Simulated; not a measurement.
# Current across vacuum gaps: Ru(0001) / 4.75 Å vacuum / Ru(0001) and others, part 2 of 2

Aim: how fast does the conductance fall with the vacuum gap, starting from Ru(0001) / 4.75 Å vacuum / Ru(0001)?

unnamed code; plane-wave DFT, LDA, PAW files; density and current solved under bias between two reservoirs (Landauer), atoms on ideal sites; PAW set soft_1.

So far, I/V at the lowest positive bias, per cell (G₀): step 2 (the sweep at 4.75 Å) 0.131; step 3 (another cell, gap 6.5 A, plane to plane) 0.00837.

## 4. Gap of 3.25 Å, plane to plane

The gap changes to 3.25 Å.

The cell differs from the one that the last finished run ended in (c 67.601 → 64.351 Å).

input.yaml reads:

```yaml
crystal:
  lattice:
    - [2.7058, 0.0, 0.0]
    - [-1.3529, 2.3432915376, 0.0]
    - [0.0, 0.0, 64.3509]
  atoms:
    - { symbol: Ru, position: [0.3333333333, 0.6666666667, 0.1087785874] }
    - { symbol: Ru, position: [0.6666666667, 0.3333333333, 0.1420485184] }
    - { symbol: Ru, position: [0.3333333333, 0.6666666667, 0.1753184493] }
    - { symbol: Ru, position: [0.6666666667, 0.3333333333, 0.2085883803] }
    - { symbol: Ru, position: [0.3333333333, 0.6666666667, 0.2418583112] }
    - { symbol: Ru, position: [0.6666666667, 0.3333333333, 0.2751282422] }
    - { symbol: Ru, position: [0.3333333333, 0.6666666667, 0.3083981731] }
    - { symbol: Ru, position: [0.6666666667, 0.3333333333, 0.3416681041] }
    - { symbol: Ru, position: [0.3333333333, 0.6666666667, 0.3749380351] }
    - { symbol: Ru, position: [0.6666666667, 0.3333333333, 0.408207966] }
    - { symbol: Ru, position: [0.3333333333, 0.6666666667, 0.441477897] }
    - { symbol: Ru, position: [0.6666666667, 0.3333333333, 0.4747478279] }
    - { symbol: Ru, position: [0.6666666667, 0.3333333333, 0.5252521721] }
    - { symbol: Ru, position: [0.3333333333, 0.6666666667, 0.558522103] }
    - { symbol: Ru, position: [0.6666666667, 0.3333333333, 0.591792034] }
    - { symbol: Ru, position: [0.3333333333, 0.6666666667, 0.6250619649] }
    - { symbol: Ru, position: [0.6666666667, 0.3333333333, 0.6583318959] }
    - { symbol: Ru, position: [0.3333333333, 0.6666666667, 0.6916018269] }
    - { symbol: Ru, position: [0.6666666667, 0.3333333333, 0.7248717578] }
    - { symbol: Ru, position: [0.3333333333, 0.6666666667, 0.7581416888] }
    - { symbol: Ru, position: [0.6666666667, 0.3333333333, 0.7914116197] }
    - { symbol: Ru, position: [0.3333333333, 0.6666666667, 0.8246815507] }
    - { symbol: Ru, position: [0.6666666667, 0.3333333333, 0.8579514816] }
    - { symbol: Ru, position: [0.3333333333, 0.6666666667, 0.8912214126] }
kpoints:
  mp_grid: { grid: [8, 8, 1] }
hamiltonian:
  xc: lda
  pseudopotentials: { kind: paw, paw: { folder: soft_1 }, xc_functional: pbe }
scf:
  occupations: { method: fermi_dirac, width: 0.1 }
  max_iter: 80
output:
  current_voltage:
    leads: [[5, 7], [17, 19]]
    bias: [0.6]
    kmesh: [18, 18]
    de: 0.036
    electrode_ends: [11, 12]
  write_potential: true
  write_density: true
  volumetric_format: npy
```

Run with:

```bash
$ dft run input.yaml --threads 4 --pin off --max-ram 15360MiB --backend cpu --events-out ev --progress --plain --runs-dir out
```

Numbers of over 12 decimals in the logs are rounded to 6 here.

Log:

```text
[...]
Crystal: 24 atoms, lattice volume = 408.015 Å³
Basis set: ecut = 420 eV, 8069 PW (Γ)
Bands: 231, of which v1, the nominal top of the filled ones, is band 192 counted from 1 (191 counted from 0)
Symmetry: 12 space group operations
[...]
k-points: 10 of 64 (time reversal used)
[...]
k-point 2: bands = [... 188 lower, 16.4935, 16.5626, 16.5646, 16.6676, 16.6712, 16.7939, 16.7962, 16.8022, ... 35 higher]
  k-point 9: bands = [... 188 lower, 17.7833, 17.9535, 17.9557, 18.1983, 18.2105, 18.2278, 18.2429, 18.2668, ... 35 higher]
--- Current–voltage curve ---
[...]
electrodes : end at 30.55 and 33.80 Å
  density    : 408 bands, filled at a thermal energy of 1.000e-1 eV; current at 300 K
[...]
At 0 V the conductance is 3.1784e-5 S, 5.0129e14 S/m².
[key lines of the parts left out:]
SCF converged after 12 iterations
Free energy (F): -138195.564865 eV
Fermi energy:    17.283751 eV
```

Run time: 7.9 min. Hardware: 4 threads of Arm Neoverse V1, shared host; peak memory 4 GiB.

Numbers from this step:

| Item | Value |
| --- | --- |
| free energy | -138195.5649 eV |
| energy at zero smearing | -138195.2212 eV |
| Fermi energy | 17.28 eV |
| conductance at 0 V | 5.01e14 S/m² |
| conductance at 0 V per cell | 0.4102 G₀ |
| current at 0.6 V | 1.58e-5 A |
| voltage drop at 0.6 V | 0.4182 V |
| I/V at the lowest positive bias, per cell | 0.3407 G₀ |

Cell area 6.340 Å². Table of current through one cell, I by bias:

```csv
bias (V),"current through one cell, I (μA)"
0.000,0
0.600,15.8
```

I/V at 0.6 V is 0.3407 G0 per cell, against 0.008369 at 6.5 Å.

By hand for the two widest gaps: β = ln(0.131/0.00837) / (6.5 − 4.75) Å = 1.57 Å⁻¹, and ħ²β²/8m = 0.9525 eV Å² × β² = 2.36 eV.

## 5. All levels side by side

Times are for 4 threads of Arm Neoverse V1, shared host. The series side by side:

```csv
no.,"gap (A, plane to plane)","I/V at the lowest positive bias, per cell (G₀)",current at 0.6 V (A),time,memory (GiB)
1,3.25,0.3407,1.58e-5,7.9 min,4.0
2,4.75,0.1313,6.10e-6,8 min,4.4
3,6.5,0.008369,3.89e-7,8.1 min,4.3
```

The runs together. Table of transmission per spin at 0 V, zone mean by energy, zero at the Fermi level:

```csv
energy (eV),3.25,4.75,6.5
-0.288,0.349,0.144,0.0221
-0.252,0.327,0.155,0.0330
-0.216,0.350,0.167,0.0196
-0.180,0.422,0.144,0.0159
-0.144,0.448,0.148,0.0128
-0.108,0.418,0.210,0.0110
-0.072,0.415,0.195,0.0111
-0.036,0.443,0.172,0.00842
0.000,0.403,0.165,0.0166
0.036,0.395,0.179,0.00926
0.072,0.354,0.180,0.00796
0.108,0.368,0.163,0.00726
0.144,0.385,0.169,0.00614
0.180,0.399,0.118,0.0170
0.216,0.421,0.110,0.0144
0.252,0.390,0.117,0.0209
0.288,0.425,0.108,0.0171
```

## 6. Outcome

```
I/V at 0.6 V, gap 3.25 Å                      : 0.3407 G0 per cell
I/V at 0.6 V, gap 4.75 Å                      : 0.1313 G0 per cell
I/V at 0.6 V, gap 6.5 Å                       : 0.008369 G0 per cell
decay constant β over all gaps                : 1.15 Å⁻¹
decay constant β between the two widest gaps  : 1.57 Å⁻¹
apparent barrier ħ²β²/8m from the widest gaps : 2.36 eV
```

In words: Between the two widest gaps the current (at 0.6 V) falls by a factor of 4.8 per ångström (β = 1.6 Å⁻¹), an apparent barrier of 2.4 eV. The gaps are counted from plane to plane of nuclei. Over all gaps β is 1.2 Å⁻¹, lower, since the current saturates towards contact (0.34 G0 per cell at 3.25 Å). That is far under a work function; overlap of the surface potentials can't be assumed to explain it, and resonant states of the two faces may carry the current. The conductance at 0 V is 1.3 times I/V at 4.75 Å. At 4.75 Å the 0 V transmission averaged over ±0.3 eV is 0.16; the step from there to 0.13 is the change of the transmission under bias. The decay is taken from the current. At 0.6 V the share of the bias that falls between the cuts in the two leads rises from 70 % at 3.25 Å to 99.5 % at 6.5 Å. On every other k-point the current at 6.5 Å differs by up to 7.4 % (at 0.6 V), a sign, though no proof, that the mesh serves.

[Logs are printed without paths, hosts, clocks, repeated set-up lines and the standing remarks that a program may print on its own settings, such as how far it seeks lower states.]

[Hosts, paths, dates, database ids (printed as entryN), source tags and the programs' standing remarks are cut or masked in the printed files.]
